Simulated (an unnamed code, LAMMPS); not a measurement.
## Finding the fault: liquid Al2O3 at 2500 K (155 atoms)

Program: the unnamed code. The cell: 62 Al and 93 O.

Contents of input.yaml:

```yaml
crystal:
  lattice:
    - [12.3153, 0.0, 0.0]
    - [0.0, 12.3153, 0.0]
    - [0.0, 0.0, 12.3153]
  atoms:
    - { symbol: Al, position: [0.69018, 0.39865, 0.33017] }
    - { symbol: Al, position: [0.26165, 0.1006, 0.09802] }
    - { symbol: Al, position: [0.65214, 0.14367, 0.33188] }
    - { symbol: Al, position: [0.05028, 0.2116, 0.62153] }
    - { symbol: Al, position: [0.83393, 0.64422, 0.36007] }
    - { symbol: Al, position: [0.05396, 0.31569, 0.204] }
    - { symbol: Al, position: [0.06793, 0.23088, 0.88787] }
    - { symbol: Al, position: [0.80644, 0.02644, 0.48332] }
    - { symbol: Al, position: [0.32121, 0.37707, 0.83272] }
    - { symbol: Al, position: [0.80446, 0.94794, 0.20128] }
    - { symbol: Al, position: [0.10476, 0.00795, 0.76083] }
    - { symbol: Al, position: [0.07274, 0.4597, 0.6883] }
    - { symbol: Al, position: [0.70705, 0.96717, 0.70218] }
    - { symbol: Al, position: [0.54638, 0.66223, 0.38638] }
    - { symbol: Al, position: [0.3247, 0.09943, 0.6274] }
    - { symbol: Al, position: [0.6612, 0.83467, 0.01016] }
    - { symbol: Al, position: [0.40966, 0.3299, 0.39629] }
    - { symbol: Al, position: [0.65882, 0.85465, 0.35875] }
    [... 131 atom lines left out ...]
    - { symbol: O, position: [0.48661, 0.56881, 0.23298] }
    - { symbol: O, position: [0.42011, 0.37922, 0.26826] }
    - { symbol: O, position: [0.40876, 0.99113, 0.40277] }
    - { symbol: O, position: [0.35655, 0.51915, 0.83672] }
    - { symbol: O, position: [0.94523, 0.25638, 0.27425] }
    - { symbol: O, position: [0.27703, 0.63214, 0.25114] }
kpoints:
  mp_grid: { grid: [1, 1, 1] }
hamiltonian:
  xc: pbe
scf:
  occupations: { method: fermi_dirac, width: 0.215 }
  max_iter: 75
output:
  forces: true
basis:
  ENCUT: 0.3
```

Started as:

```bash
dft run input.yaml --threads 4 --pin off --max-ram 8192MiB --backend cpu --events-out ev --progress --plain --runs-dir out
```

Output:

```text
Error: YAML parse error: error: line 172 column 3: unknown field `ENCUT`, expected one of ecutwfc, ecutrho_ratio, smooth_cutoff_half_width, xc_grid, low_memory, fft_grid_basis, precision, gaussian, splines
   --> <input>:172:3
    |
170 |   forces: true
171 | basis:
172 |   ENCUT: 0.3
    |   ^ unknown field `ENCUT`, expected one of ecutwfc, ecutrho_ratio, smooth_cutoff_half_width, xc_grid, low_memory, fft_grid_basis, precision, gaussian, splines
```

Wall time 0.02 s (4 threads of Intel Xeon Platinum 8488C (Sapphire Rapids), shared host); peak memory 0.03 GiB.

Q: Name the fault and the fix.

A keyword of another program: basis.ENCUT = 0.3.

The fix is to take the foreign keyword out.

The program refused it before any cycle.

[Logs are printed without paths, hosts, clocks, repeated set-up lines and the standing remarks that a program may print on its own settings, such as how far it seeks lower states.]

[Hosts, paths, dates, database ids (printed as entryN), source tags and the programs' standing remarks are cut or masked in the printed files.]
